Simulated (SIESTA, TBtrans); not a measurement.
# two Cu(111) faces with their outer planes 2.6 Å apart: electron transport, first of a series, part 2 of 2

Aim: the trend of the conductance over a series that starts from two Cu(111) faces with their outer planes 2.6 Å apart. The current runs along the third cell vector; the first and last atoms are layers of the leads.

SIESTA 5.4.2 and TBtrans 5.4.2; PBE, numerical atomic orbitals (DZP), PseudoDojo norm-conserving files converted to PSML; Green functions with half-infinite leads (the session's first sound run).

So far, transmission at the Fermi level: step 4 (transmission at zero bias, case gap 2.6 Å) 0.705; step 6 (another cell, case gap 3.1 Å) 0.489; step 8 (another cell, case gap 3.6 Å) 0.290; step 10 (another cell, case gap 4.1 Å) 0.167. Also open channels of the lead: 0.802 in steps 4, 6, 8 and 10.

In doubt: a PseudoDojo file used here is known to give poor structures and forces (steps 4, 6, 8, 10, 12, 13, 14), which bears on pressures, cells, forces and phonons.

### Step 12. Transmission at zero bias, case gap 4.6 Å

This step: PBE, numerical atomic orbitals (DZP), PseudoDojo norm-conserving files converted to PSML; Hamiltonian of the periodic cell between leads' self-energies (TBtrans 5.4.2).

The input, TBT.fdf:

```
TS.Voltage 0 eV
TBT.HS DEV.TSHS
%block TBT.k
  20 0 0 0.0
  0 20 0 0.0
  0 0 1 0.0
%endblock TBT.k
%block TBT.Contour.line
  from -1.02 eV to 1.02 eV
  delta 0.04 eV
  method mid-rule
%endblock TBT.Contour.line
TBT.T.Bulk true
TBT.DOS.Gf true
TBT.T.Eig 0
TBT.Elecs.Eta 0.0001 eV
%include DEV.fdf
```

The run is started by

```console
$ OMP_NUM_THREADS=1 mpirun -n 4 tbtrans TBT.fdf > s4.tbt0.out
```

Wall time 51 s (4 MPI ranks of Intel Xeon Platinum 8488C (Sapphire Rapids), shared host); peak memory 0.21 GiB.

One spin. Table of transmission by energy, zero at the Fermi level:

energy (eV), transmission and a bar from the least value:
```
   -1.000      0.045 
   -0.920      0.047 #
   -0.800      0.052 ###
   -0.720      0.055 ####
   -0.600      0.058 ######
   -0.520      0.059 ######
   -0.440      0.060 #######
   -0.320      0.066 ##########
   -0.240      0.071 ############
   -0.160      0.076 ##############
   -0.080      0.080 ################
   -0.040      0.074 #############
    0.000      0.076 ##############
    0.040      0.079 ###############
    0.120      0.084 ##################
    0.160      0.074 #############
    0.240      0.080 ################
    0.320      0.085 ##################
    0.440      0.095 #######################
    0.520      0.103 ##########################
    0.600      0.112 ##############################
    0.720      0.091 #####################
    0.800      0.098 ########################
    0.880      0.104 ###########################
    0.920      0.102 ##########################
    1.000      0.099 ########################
```

The conductance is 0.0771 G0, 0.11 times that of the case gap 2.6 Å. Per area that is a resistance of 0.00960 Ω µm², or 8.68 fΩ m² once the contact resistance of the lead's 0.8022 channels (thermal mean) is taken off.

### Step 13. The junction at zero bias, case gap 5.2 Å

This step: PBE, numerical atomic orbitals (DZP), PseudoDojo norm-conserving files converted to PSML; periodic run of the junction (SIESTA 5.4.2).

Changed here: gap 5.2 Å.

The input, DEV.fdf:

```
SystemLabel DEV
NumberOfAtoms 12
NumberOfSpecies 1
%block ChemicalSpeciesLabel
  1 29 Cu
%endblock ChemicalSpeciesLabel
LatticeConstant 1.0 Ang
%block LatticeVectors
  2.573869 0.000000 0.000000
  1.286934 2.229036 0.000000
  0.000000 0.000000 28.317105
%endblock LatticeVectors
AtomicCoordinatesFormat Ang
%block AtomicCoordinatesAndAtomicSpecies
  0.000000 0.000000 1.050777 1
  1.286934 0.743012 3.152332 1
  2.573869 1.486024 5.253887 1
  0.000000 0.000000 7.355442 1
  1.286934 0.743012 9.456997 1
  2.573869 1.486024 11.558552 1
  0.000000 0.000000 16.758552 1
  1.286934 0.743012 18.860107 1
  2.573869 1.486024 20.961662 1
  0.000000 0.000000 23.063217 1
  1.286934 0.743012 25.164772 1
  2.573869 1.486024 27.266327 1
%endblock AtomicCoordinatesAndAtomicSpecies
XC.Functional GGA
XC.Authors PBE
PAO.BasisSize DZP
PAO.EnergyShift 0.01 Ry
PAO.SplitNorm 0.15
Mesh.Cutoff 300 Ry
ElectronicTemperature 300 K
Spin non-polarized
MaxSCFIterations 200
SCF.MustConverge true
SCF.DM.Tolerance 0.0001
SCF.H.Tolerance 0.001 eV
SCF.Mixer.Method Pulay
SCF.Mixer.Weight 0.05
SCF.Mixer.History 10
WriteMullikenPop 1
%block kgrid.MonkhorstPack
  10 0 0 0.0
  0 10 0 0.0
  0 0 2 0.0
%endblock kgrid.MonkhorstPack
%block TS.Elecs
  Left
  Right
%endblock TS.Elecs
%block TS.Elec.Left
  HS ELEC.TSHS
  DM-init bulk
  chemical-potential Left
  semi-inf-direction -A3
  electrode-position 1
  bulk true
  Eta 0.0001 eV
  Out-of-core true
  tbt.Out-of-core false
%endblock TS.Elec.Left
%block TS.Elec.Right
  HS ELEC.TSHS
  DM-init bulk
  chemical-potential Right
  semi-inf-direction +A3
  electrode-position end -1
  bulk true
  Eta 0.0001 eV
  Out-of-core true
  tbt.Out-of-core false
%endblock TS.Elec.Right
%block TS.ChemPots
  Left
  Right
%endblock TS.ChemPots
%block TS.ChemPot.Left
  mu V/2
  contour.eq
    begin
      C-Left
      T-Left
    end
%endblock TS.ChemPot.Left
%block TS.Contour.C-Left
  part circle
  from -130.0 eV + V/2 to -10 kT + V/2
  points 40
  method g-legendre
%endblock TS.Contour.C-Left
%block TS.Contour.T-Left
  part tail
  from prev to inf
  points 10
  method g-fermi
%endblock TS.Contour.T-Left
%block TS.ChemPot.Right
  mu -V/2
  contour.eq
    begin
      C-Right
      T-Right
    end
%endblock TS.ChemPot.Right
%block TS.Contour.C-Right
  part circle
  from -130.0 eV - V/2 to -10 kT - V/2
  points 40
  method g-legendre
%endblock TS.Contour.C-Right
%block TS.Contour.T-Right
  part tail
  from prev to inf
  points 10
  method g-fermi
%endblock TS.Contour.T-Right
TS.Elecs.Neglect.Principal true
TS.Contours.Eq.Pole 2.5 eV
%block TS.Contours.nEq
  neq
%endblock TS.Contours.nEq
%block TS.Contour.nEq.neq
  part line
  from -|V|/2 - 5 kT to |V|/2 + 5 kT
  delta 0.02 eV
  method mid-rule
%endblock TS.Contour.nEq.neq
Diag.ParallelOverK true
SaveElectrostaticPotential true
DM.UseSaveDM true
SolutionMethod diagon
TS.HS.Save true
```

The run is started by

```console
$ OMP_NUM_THREADS=1 mpirun -n 4 siesta DEV.fdf > s5.scf0.out
```

Elapsed: 39 s, on 4 MPI ranks; peak memory 0.79 GiB.

Counted from each run's Fermi level, the end layer's on-site energies lie 0.016 eV from those of the bulk electrode, a small step on average.

### Step 14. Transmission at zero bias, case gap 5.2 Å

This step: PBE, numerical atomic orbitals (DZP), PseudoDojo norm-conserving files converted to PSML; Hamiltonian of the periodic cell between leads' self-energies (TBtrans 5.4.2).

TBT.fdf is that of step 12.

The run is started by

```console
$ OMP_NUM_THREADS=1 mpirun -n 4 tbtrans TBT.fdf > s5.tbt0.out
```

Run time: 47 s. Hardware: 4 MPI ranks; peak memory 0.22 GiB.

One spin. Transmission against energy, zero at the Fermi level:

| energy (eV) | transmission |
| --- | --- |
| -1.000 | 0.00725 |
| -0.920 | 0.00769 |
| -0.880 | 0.00793 |
| -0.800 | 0.00846 |
| -0.720 | 0.00897 |
| -0.640 | 0.00937 |
| -0.600 | 0.00947 |
| -0.520 | 0.00974 |
| -0.440 | 0.0105 |
| -0.360 | 0.0113 |
| -0.320 | 0.0117 |
| -0.240 | 0.0125 |
| -0.160 | 0.0133 |
| -0.120 | 0.0135 |
| -0.040 | 0.0140 |
| 0.000 | 0.0138 |
| 0.040 | 0.0142 |
| 0.120 | 0.0141 |
| 0.160 | 0.0141 |
| 0.240 | 0.0153 |
| 0.320 | 0.0167 |
| 0.360 | 0.0174 |
| 0.440 | 0.0191 |
| 0.520 | 0.0208 |
| 0.560 | 0.0215 |
| 0.600 | 0.0213 |
| 0.640 | 0.0171 |
| 0.720 | 0.0187 |
| 0.800 | 0.0206 |
| 0.880 | 0.0223 |
| 0.920 | 0.0211 |
| 1.000 | 0.0212 |

The conductance is 0.0140 G0, 0.020 times that of the case gap 2.6 Å. Per area that is a resistance of 0.0530 Ω µm².

### Step 15. Side by side

The runs compared:

| case | conductance (G₀) |
| --- | --- |
| gap 2.6 Å | 0.7046 |
| gap 3.1 Å | 0.4887 |
| gap 3.6 Å | 0.2897 |
| gap 4.1 Å | 0.1674 |
| gap 4.6 Å | 0.07710 |
| gap 5.2 Å | 0.01396 |

The runs together. Table of transmission by energy, zero at the Fermi level:

| energy (eV) | gap 2.6 Å | gap 3.1 Å | gap 3.6 Å | gap 4.1 Å | gap 4.6 Å | gap 5.2 Å |
| --- | --- | --- | --- | --- | --- | --- |
| -1.000 | 0.557 | 0.401 | 0.233 | 0.120 | 0.0451 | 0.00725 |
| -0.920 | 0.575 | 0.410 | 0.238 | 0.123 | 0.0474 | 0.00769 |
| -0.800 | 0.599 | 0.422 | 0.247 | 0.132 | 0.0518 | 0.00846 |
| -0.680 | 0.625 | 0.436 | 0.257 | 0.142 | 0.0563 | 0.00919 |
| -0.600 | 0.631 | 0.441 | 0.259 | 0.147 | 0.0579 | 0.00947 |
| -0.520 | 0.628 | 0.442 | 0.257 | 0.138 | 0.0593 | 0.00974 |
| -0.400 | 0.647 | 0.455 | 0.268 | 0.148 | 0.0623 | 0.0109 |
| -0.280 | 0.667 | 0.469 | 0.279 | 0.158 | 0.0687 | 0.0121 |
| -0.200 | 0.685 | 0.477 | 0.285 | 0.165 | 0.0736 | 0.0129 |
| -0.120 | 0.698 | 0.483 | 0.289 | 0.170 | 0.0787 | 0.0135 |
| 0.000 | 0.705 | 0.489 | 0.290 | 0.167 | 0.0762 | 0.0138 |
| 0.120 | 0.708 | 0.494 | 0.292 | 0.168 | 0.0840 | 0.0141 |
| 0.200 | 0.710 | 0.499 | 0.297 | 0.170 | 0.0770 | 0.0147 |
| 0.280 | 0.714 | 0.506 | 0.304 | 0.177 | 0.0824 | 0.0160 |
| 0.400 | 0.717 | 0.514 | 0.313 | 0.188 | 0.0919 | 0.0182 |
| 0.520 | 0.727 | 0.520 | 0.319 | 0.196 | 0.103 | 0.0208 |
| 0.600 | 0.727 | 0.518 | 0.315 | 0.191 | 0.112 | 0.0213 |
| 0.680 | 0.731 | 0.518 | 0.312 | 0.183 | 0.0875 | 0.0179 |
| 0.800 | 0.750 | 0.530 | 0.323 | 0.193 | 0.0975 | 0.0206 |
| 0.920 | 0.753 | 0.536 | 0.326 | 0.194 | 0.102 | 0.0211 |
| 1.000 | 0.756 | 0.543 | 0.333 | 0.200 | 0.0991 | 0.0212 |

### Step 16. Trend over the series

This step: conductance over a series of junctions (SIESTA post-processed).

The members are gathered to read the trend.

Conductance against gap:

| gap (Å) | conductance (G0 = 2e²/h, a cell) |
| --- | --- |
| 2.60 | 0.705 |
| 3.10 | 0.489 |
| 3.60 | 0.290 |
| 4.10 | 0.167 |
| 4.60 | 0.0771 |
| 5.20 | 0.0140 |

### Step 17. What came out

| Property | Result |
| --- | --- |
| conductance, gap 2.6 Å | 0.705 G₀ |
| conductance, gap 5.2 Å | 0.0140 G₀ |

In words: The conductance goes from 0.705 to 0.0140 G0 as the gap goes from 2.6 to 5.2 Å, falling at every step. Past the first member it decays as exp(−βx) with β = 1.64 per Å on average, but the local slope grows steadily, from 1.0 to 2.8. By hand from the second and last members: ln(0.489 / 0.0140) / (5.2 − 3.1) = 1.69. At the widest members the two faces are nearly out of reach of each other's confined orbitals, so the last points fall too fast. In the case gap 2.6 Å the junction passes 88 % of what the lead's channels allow, close to ballistic. The geometry stands as built, unrelaxed; at zero bias the first case bears forces up to 0.77 eV/Å on atoms away from the electrode layers. The transverse mesh and the energy step were not refined, so the conductance is not shown to be converged. Of the session's 19 records, 5 are not shown: repeated electrode runs and relaxations, cycles of the same form as earlier ones, some side tests of settings, or summaries that rest on unsound runs.

[Logs are printed without paths, hosts, clocks, repeated set-up lines and the standing remarks that a program may print on its own settings, such as how far it seeks lower states.]

[Hosts, paths, dates, database ids (printed as entryN), source tags and the programs' standing remarks are cut or masked in the printed files.]
